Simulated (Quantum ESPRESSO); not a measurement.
# From contact to tunnelling: MgO(001) barriers between NbN(100) leads, part 2 of 4

How fast does transmission decay with width? The series: MgO(001) barriers between NbN(100) leads.

Quantum ESPRESSO 7.5; plane-wave DFT, PBE, PseudoDojo norm-conserving pseudopotentials.

So far. Step 2 (Ground state, 1 layer): The run needed 18 iterations to bring the estimated error under 1e-07 Ry; the largest force on any atom, held or free, is 3.02 eV/Å.

## 3. Transmission with pwcond.x, 1 layer

Level of this step: transmission by pwcond, lead and junction from one cell; plane-wave DFT, PBE, PseudoDojo norm-conserving pseudopotentials (Quantum ESPRESSO).

prefixt takes both regions from one run: the lead from 0 to bdl, the scattering region from bdl to bds (units of alat). ikind = 1 puts the same lead on both sides. The program's T_tot counts both spins in a run without spin; the tables below give T per spin.

j0.cond.in

```
&inputcond
  outdir = './out'
  prefixt = 'j0.scf'
  tran_file = 'j0.cond.dat'
  bdl = 1.4142135624
  bds = 9.8254512419
  ikind = 1
  ewind = 4.0
  epsproj = 1e-05
  nz1 = 7
  energy0 = 0.4
  denergy = -0.4
/
15
  0.00000000 0.00000000 0.01562500
  0.00000000 0.12500000 0.06250000
  0.00000000 0.25000000 0.06250000
  0.00000000 0.37500000 0.06250000
  0.00000000 0.50000000 0.03125000
  0.12500000 0.12500000 0.06250000
  0.12500000 0.25000000 0.12500000
  0.12500000 0.37500000 0.12500000
  0.12500000 0.50000000 0.06250000
  0.25000000 0.25000000 0.06250000
  0.25000000 0.37500000 0.12500000
  0.25000000 0.50000000 0.06250000
  0.37500000 0.37500000 0.06250000
  0.37500000 0.50000000 0.06250000
  0.50000000 0.50000000 0.01562500
3
```

Started as:

```
$ OMP_NUM_THREADS=1 mpirun -n 8 pwcond.x -in j0.cond.in > j0.cond.out
```

The program printed:

```text
[banner, memory and clock lines left out]
Program PWCOND v.7.5 starts

          URL

     ./out/j0.scf.save/

     IMPORTANT: XC functional enforced from input :
     Exchange-correlation= PBE
                           (   1   4   3   4   0   0   0)
     Any further DFT definition will be discarded
     Please, verify this is what you really want

     Reading collected, re-writing distributed wavefunctions

===== INPUT FILE containing all the regions =====

     GEOMETRY:

     lattice parameter (alat)  =       5.9062  a.u.
     the volume                =    2024.2816 (a.u.)^3
     the cross section         =      34.8829 (a.u.)^2
     l of the unit cell        =       9.8255 (alat)
     number of atoms/cell      =           28
     number of atomic types    =            4

     crystal axes: (cart. coord. in units of alat)
               a(1) = (  1.0000  0.0000  0.0000 )
               a(2) = (  0.0000  1.0000  0.0000 )
               a(3) = (  0.0000  0.0000  9.8255 )

   Cartesian axes

     site n.     atom                  positions (alat units)
          1        Nb     tau(  1)=(  0.0000  0.0000  9.8255  )
          2        N      tau(  2)=(  0.5000  0.5000  9.8255  )
          3        Nb     tau(  3)=(  0.5000  0.5000  0.7071  )
          4        N      tau(  4)=(  0.0000  0.0000  0.7071  )
          5        Nb     tau(  5)=(  0.0000  0.0000  1.4142  )
          6        N      tau(  6)=(  0.5000  0.5000  1.4142  )
          7        Nb     tau(  7)=(  0.5000  0.5000  2.1213  )
          8        N      tau(  8)=(  0.0000  0.0000  2.1213  )
          9        Nb     tau(  9)=(  0.0000  0.0000  2.8284  )
         10        N      tau( 10)=(  0.5000  0.5000  2.8284  )
         11        Nb     tau( 11)=(  0.5000  0.5000  3.5355  )
         12        N      tau( 12)=(  0.0000  0.0000  3.5355  )
         13        Mg     tau( 13)=(  0.0000  0.0000  4.2056  )
         14        O      tau( 14)=(  0.5000  0.5000  4.2056  )
         15        Nb     tau( 15)=(  0.5000  0.5000  4.8757  )
         16        N      tau( 16)=(  0.0000  0.0000  4.8757  )
         17        Nb     tau( 17)=(  0.0000  0.0000  5.5828  )
         18        N      tau( 18)=(  0.5000  0.5000  5.5828  )
         19        Nb     tau( 19)=(  0.5000  0.5000  6.2899  )
         20        N      tau( 20)=(  0.0000  0.0000  6.2899  )
         21        Nb     tau( 21)=(  0.0000  0.0000  6.9970  )
         22        N      tau( 22)=(  0.5000  0.5000  6.9970  )
         23        Nb     tau( 23)=(  0.5000  0.5000  7.7041  )
         24        N      tau( 24)=(  0.0000  0.0000  7.7041  )
         25        Nb     tau( 25)=(  0.0000  0.0000  8.4112  )
         26        N      tau( 26)=(  0.5000  0.5000  8.4112  )
         27        Nb     tau( 27)=(  0.5000  0.5000  9.1183  )
         28        N      tau( 28)=(  0.0000  0.0000  9.1183  )

     nr1s                      =           36
     nr2s                      =           36
     nr3s                      =          324
     nr1sx                     =           36
     nr2sx                     =           36
     nr3sx                     =          324
     nr1                       =           36
     nr2                       =           36
     nr3                       =          324
     nr1x                      =           36
     nr2x                      =           36
     nr3x                      =          324

 _______________________________
  Radii of nonlocal spheres:

     type       ibeta     ang. mom.          radius (alat units)
       Nb         1         0                    0.2489
       Nb         2         0                    0.2540
       Nb         3         1                    0.2353
       Nb         4         1                    0.2387
       Nb         5         2                    0.2387
       Nb         6         2                    0.2387
       N          1         0                    0.1998
       N          2         0                    0.2049
       N          3         1                    0.2269
       N          4         1                    0.2286
       Mg         1         0                    0.1947
       Mg         2         0                    0.1947
       Mg         3         1                    0.2607
       Mg         4         1                    0.2624
       O          1         0                    0.2269
       O          2         0                    0.2286
       O          3         1                    0.2438
       O          4         1                    0.2455
       O          5         2                    0.2150
----- General information -----

--- T calc. with identical leads (ikind=1) ---

     nrx                       =           36
     nry                       =           36
     nz1                       =            7

     energy0               =         4.0E-01
     denergy               =        -4.0E-01
     nenergy               =          3
     ecut2d                =         7.6E+01
     ewind                 =         4.0E+00
     epsproj               =         1.0E-05

     number of k_|| points=   15
                       cryst. coord.
        k(    1) = (   0.0000000   0.0000000), wk =   0.0156250
        k(    2) = (   0.0000000   0.1250000), wk =   0.0625000
        k(    3) = (   0.0000000   0.2500000), wk =   0.0625000
        k(    4) = (   0.0000000   0.3750000), wk =   0.0625000
        k(    5) = (   0.0000000   0.5000000), wk =   0.0312500
        k(    6) = (   0.1250000   0.1250000), wk =   0.0625000
        k(    7) = (   0.1250000   0.2500000), wk =   0.1250000
        k(    8) = (   0.1250000   0.3750000), wk =   0.1250000
        k(    9) = (   0.1250000   0.5000000), wk =   0.0625000
        k(   10) = (   0.2500000   0.2500000), wk =   0.0625000
        k(   11) = (   0.2500000   0.3750000), wk =   0.1250000
        k(   12) = (   0.2500000   0.5000000), wk =   0.0625000
        k(   13) = (   0.3750000   0.3750000), wk =   0.0625000
        k(   14) = (   0.3750000   0.5000000), wk =   0.0625000
        k(   15) = (   0.5000000   0.5000000), wk =   0.0156250
----- Information about left/right lead -----

     nocros                   =           26
     noins                    =           26
     norb                     =           78
     norbf                    =          333
     nrz                      =           47

      iorb      type   ibeta   ang. mom.   m       position (alat)
        1        1       1        0        1   taunew(   1)=(  0.0000  0.0000  0.0000)
        2        1       2        0        1   taunew(   2)=(  0.0000  0.0000  0.0000)
        3        1       3        1        1   taunew(   3)=(  0.0000  0.0000  0.0000)
[...]
322        1       6        2        2   taunew( 322)=(  0.0000  0.0000  8.4112)
      323        1       6        2        3   taunew( 323)=(  0.0000  0.0000  8.4112)
      324        1       6        2        4   taunew( 324)=(  0.0000  0.0000  8.4112)
      325        1       6        2        5   taunew( 325)=(  0.0000  0.0000  8.4112)
      326        2       1        0        1   taunew( 326)=(  0.5000  0.5000  8.4112)
      327        2       2        0        1   taunew( 327)=(  0.5000  0.5000  8.4112)
      328        2       3        1        1   taunew( 328)=(  0.5000  0.5000  8.4112)
      329        2       3        1        2   taunew( 329)=(  0.5000  0.5000  8.4112)
      330        2       3        1        3   taunew( 330)=(  0.5000  0.5000  8.4112)
      331        2       4        1        1   taunew( 331)=(  0.5000  0.5000  8.4112)
      332        2       4        1        2   taunew( 332)=(  0.5000  0.5000  8.4112)
      333        2       4        1        3   taunew( 333)=(  0.5000  0.5000  8.4112)
 ngper, shell number =          213          31
 ngper, n2d =          213          89
---  E-Ef =    0.4000000  k =    0.0000000   0.0000000
---  ie =          1  ik =          1
 Nchannels of the left tip =            4
 Right moving states:
   k1(2pi/a)   k2(2pi/a)   E-Ef (eV)
   0.0987696   0.0000000   0.4000000
   0.3773217   0.0000000   0.4000000
   0.3773217   0.0000000   0.4000000
   0.4109786   0.0000000   0.4000000
 Left moving states:
   k1(2pi/a)   k2(2pi/a)   E-Ef (eV)
  -0.0987696   0.0000000   0.4000000
  -0.3773217  -0.0000000   0.4000000
  -0.3773217  -0.0000000   0.4000000
  -0.4109786   0.0000000   0.4000000

 to transmit
 Band j to band i transmissions and reflections:
    j         i     |T_ij|^2    |R_ij|^2

    1 -->     1     0.63480     0.36520
    1 -->     2     0.00000     0.00000
    1 -->     3     0.00000     0.00000
    1 -->     4     0.00000     0.00000
   Total T_j, R_j =    0.63480  0.36520

    2 -->     1     0.00000     0.00000
    2 -->     2     0.35502     0.30579
    2 -->     3     0.00000     0.33919
    2 -->     4     0.00000     0.00000
   Total T_j, R_j =    0.35502  0.64498

    3 -->     1     0.00000     0.00000
    3 -->     2     0.00000     0.33919
    3 -->     3     0.35502     0.30579
    3 -->     4     0.00000     0.00000
   Total T_j, R_j =    0.35502  0.64498

    4 -->     1     0.00000     0.00000
    4 -->     2     0.00000     0.00000
    4 -->     3     0.00000     0.00000
    4 -->     4     0.00173     0.99827
   Total T_j, R_j =    0.00173  0.99827

E-Ef(ev), T(x2 spins) =    0.4000000   2.6931477
---  E-Ef =    0.0000000  k =    0.0000000   0.0000000
---  ie =          2  ik =          1
 Nchannels of the left tip =            4
 Right moving states:
   k1(2pi/a)   k2(2pi/a)   E-Ef (eV)
   0.0471549   0.0000000   0.0000000
   0.2061305   0.0000000   0.0000000
   0.3279317   0.0000000   0.0000000
   0.3279317   0.0000000   0.0000000
 Left moving states:
   k1(2pi/a)   k2(2pi/a)   E-Ef (eV)
  -0.0471549   0.0000000   0.0000000
  -0.2061305   0.0000000   0.0000000
  -0.3279317  -0.0000000   0.0000000
  -0.3279317  -0.0000000   0.0000000

 to transmit
 Band j to band i transmissions and reflections:
    j         i     |T_ij|^2    |R_ij|^2

    1 -->     1     0.42750     0.57250
    1 -->     2     0.00000     0.00000
    1 -->     3     0.00000     0.00000
    1 -->     4     0.00000     0.00000
   Total T_j, R_j =    0.42750  0.57250

    2 -->     1     0.00000     0.00000
    2 -->     2     0.00034     0.99966
    2 -->     3     0.00000     0.00000
    2 -->     4     0.00000     0.00000
   Total T_j, R_j =    0.00034  0.99966

    3 -->     1     0.00000     0.00000
    3 -->     2     0.00000     0.00000
    3 -->     3     0.32245     0.34850
    3 -->     4     0.00000     0.32905
   Total T_j, R_j =    0.32245  0.67755

    4 -->     1     0.00000     0.00000
    4 -->     2     0.00000     0.00000
    4 -->     3     0.00000     0.32905
    4 -->     4     0.32245     0.34850
   Total T_j, R_j =    0.32245  0.67755

E-Ef(ev), T(x2 spins) =    0.0000000   2.1454974
---  E-Ef =   -0.4000000  k =    0.0000000   0.0000000
---  ie =          3  ik =          1
 Nchannels of the left tip =            2
 Right moving states:
   k1(2pi/a)   k2(2pi/a)   E-Ef (eV)
   0.2784444   0.0000000  -0.4000000
   0.2784444   0.0000000  -0.4000000
 Left moving states:
   k1(2pi/a)   k2(2pi/a)   E-Ef (eV)
  -0.2784444  -0.0000000  -0.4000000
  -0.2784444  -0.0000000  -0.4000000

 to transmit
 Band j to band i transmissions and reflections:
    j         i     |T_ij|^2    |R_ij|^2

    1 -->     1     0.27496     0.41003
    1 -->     2     0.00000     0.31501
   Total T_j, R_j =    0.27496  0.72504

    2 -->     1     0.00000     0.31501
    2 -->     2     0.27496     0.41003
   Total T_j, R_j =    0.27496  0.72504

E-Ef(ev), T(x2 spins) =   -0.4000000   1.0998457
 ngper, shell number =          215         103
 ngper, n2d =          215          93
[... further energies and points left out ...]
---  E-Ef =    0.4000000  k =    0.5000000   0.5000000
---  ie =          1  ik =         15
 Nchannels of the left tip =            2
 Right moving states:
   k1(2pi/a)   k2(2pi/a)   E-Ef (eV)
  -0.4455279  -0.0000000   0.4000000
  -0.4455279  -0.0000000   0.4000000
 Left moving states:
   k1(2pi/a)   k2(2pi/a)   E-Ef (eV)
   0.4455279   0.0000000   0.4000000
   0.4455279   0.0000000   0.4000000

 to transmit
 Band j to band i transmissions and reflections:
    j         i     |T_ij|^2    |R_ij|^2

    1 -->     1     0.36342     0.00203
    1 -->     2     0.00000     0.63456
   Total T_j, R_j =    0.36342  0.63658

    2 -->     1     0.00000     0.63456
    2 -->     2     0.36342     0.00203
   Total T_j, R_j =    0.36342  0.63658

E-Ef(ev), T(x2 spins) =    0.4000000   1.4536751
---  E-Ef =    0.0000000  k =    0.5000000   0.5000000
---  ie =          2  ik =         15
 Nchannels of the left tip =            2
 Right moving states:
   k1(2pi/a)   k2(2pi/a)   E-Ef (eV)
  -0.4881888   0.0000000   0.0000000
  -0.4881888   0.0000000   0.0000000
 Left moving states:
   k1(2pi/a)   k2(2pi/a)   E-Ef (eV)
   0.4881888   0.0000000   0.0000000
   0.4881888   0.0000000   0.0000000

 to transmit
 Band j to band i transmissions and reflections:
    j         i     |T_ij|^2    |R_ij|^2

    1 -->     1     0.40810     0.00491
    1 -->     2     0.00000     0.58699
   Total T_j, R_j =    0.40810  0.59190

    2 -->     1     0.00000     0.58699
    2 -->     2     0.40810     0.00491
   Total T_j, R_j =    0.40810  0.59190

E-Ef(ev), T(x2 spins) =    0.0000000   1.6323953
---  E-Ef =   -0.4000000  k =    0.5000000   0.5000000
---  ie =          3  ik =         15
 Nchannels of the left tip =            2
 Right moving states:
   k1(2pi/a)   k2(2pi/a)   E-Ef (eV)
   0.4701885   0.0000000  -0.4000000
   0.4701885   0.0000000  -0.4000000
 Left moving states:
   k1(2pi/a)   k2(2pi/a)   E-Ef (eV)
  -0.4701885   0.0000000  -0.4000000
  -0.4701885   0.0000000  -0.4000000

 to transmit
 Band j to band i transmissions and reflections:
    j         i     |T_ij|^2    |R_ij|^2

    1 -->     1     0.40189     0.00013
    1 -->     2     0.00000     0.59798
   Total T_j, R_j =    0.40189  0.59811

    2 -->     1     0.00000     0.59798
    2 -->     2     0.40189     0.00013
   Total T_j, R_j =    0.40189  0.59811

E-Ef(ev), T(x2 spins) =   -0.4000000   1.6075670
   T_tot     0.40000      0.13486E+01
   T_tot     0.00000      0.10175E+01
   T_tot    -0.40000      0.79006E+00

Note: The following floating-point exceptions are signalling: IEEE_UNDERFLOW_FLAG
Note: The following floating-point exceptions are signalling: IEEE_UNDERFLOW_FLAG
Note: The following floating-point exceptions are signalling: IEEE_UNDERFLOW_FLAG
Note: The following floating-point exceptions are signalling: IEEE_UNDERFLOW_FLAG
Note: The following floating-point exceptions are signalling: IEEE_UNDERFLOW_FLAG
Note: The following floating-point exceptions are signalling: IEEE_UNDERFLOW_FLAG
Note: The following floating-point exceptions are signalling: IEEE_UNDERFLOW_FLAG
Note: The following floating-point exceptions are signalling: IEEE_UNDERFLOW_FLAG
```

The job ended after 2.8 min (8 MPI ranks of Arm Neoverse N1, shared host; peak memory 0.68 GiB; 22 min of CPU time).

This step gave:

| Quantity | Value |
| --- | --- |
| lead channels at the Fermi level, one spin | 1.906 |
| transmission at the Fermi level, one spin | 0.5087 |
| conductance | 0.5087 G₀ |

Per spin; mean over the k mesh across the current. The open channels, zone mean by energy, zero at the Fermi level:

```
energy (eV)  open channels, zone mean
     -0.400                       1.5
      0.000                      1.91
      0.400                      2.16
```

Per spin; mean over the k mesh across the current. Table of transmission, zone mean by energy, zero at the Fermi level:

```
energy (eV)  transmission, zone mean
     -0.400                    0.395
      0.000                    0.509
      0.400                    0.674
```

At 0.000 eV; k in fractions of b1, b2. Transmission by k point:

```
   k1     k2   weight       t  channels
    0      0  0.01562   1.073         4
    0  0.125   0.0625  0.5291         2
    0   0.25   0.0625  0.3843         2
    0  0.375   0.0625    0.57         3
    0    0.5  0.03125       0         0
0.125  0.125   0.0625  0.4993         2
0.125   0.25    0.125  0.4113         2
0.125  0.375    0.125  0.6583         2
0.125    0.5   0.0625  0.5542         2
 0.25   0.25   0.0625  0.3126         3
 0.25  0.375    0.125  0.7016         2
 0.25    0.5   0.0625  0.9283         2
0.375  0.375   0.0625  0.3473         1
0.375    0.5   0.0625       0         0
  0.5    0.5  0.01562  0.8162         2
```

The run is unpolarised; a magnetic state was not tried, may lie lower and would change T.

[end of part 2 of 4]

[Logs are printed without paths, hosts, clocks, repeated set-up lines and the standing remarks that a program may print on its own settings, such as how far it seeks lower states.]

[Hosts, paths, dates, database ids (printed as entryN), source tags and the programs' standing remarks are cut or masked in the printed files.]

[Maps of the electrostatic potential energy from the unnamed code leave out the sawtooth potential of an applied field or a dipole correction, so their vacuum need not be flat; planar profiles and work functions include it.]
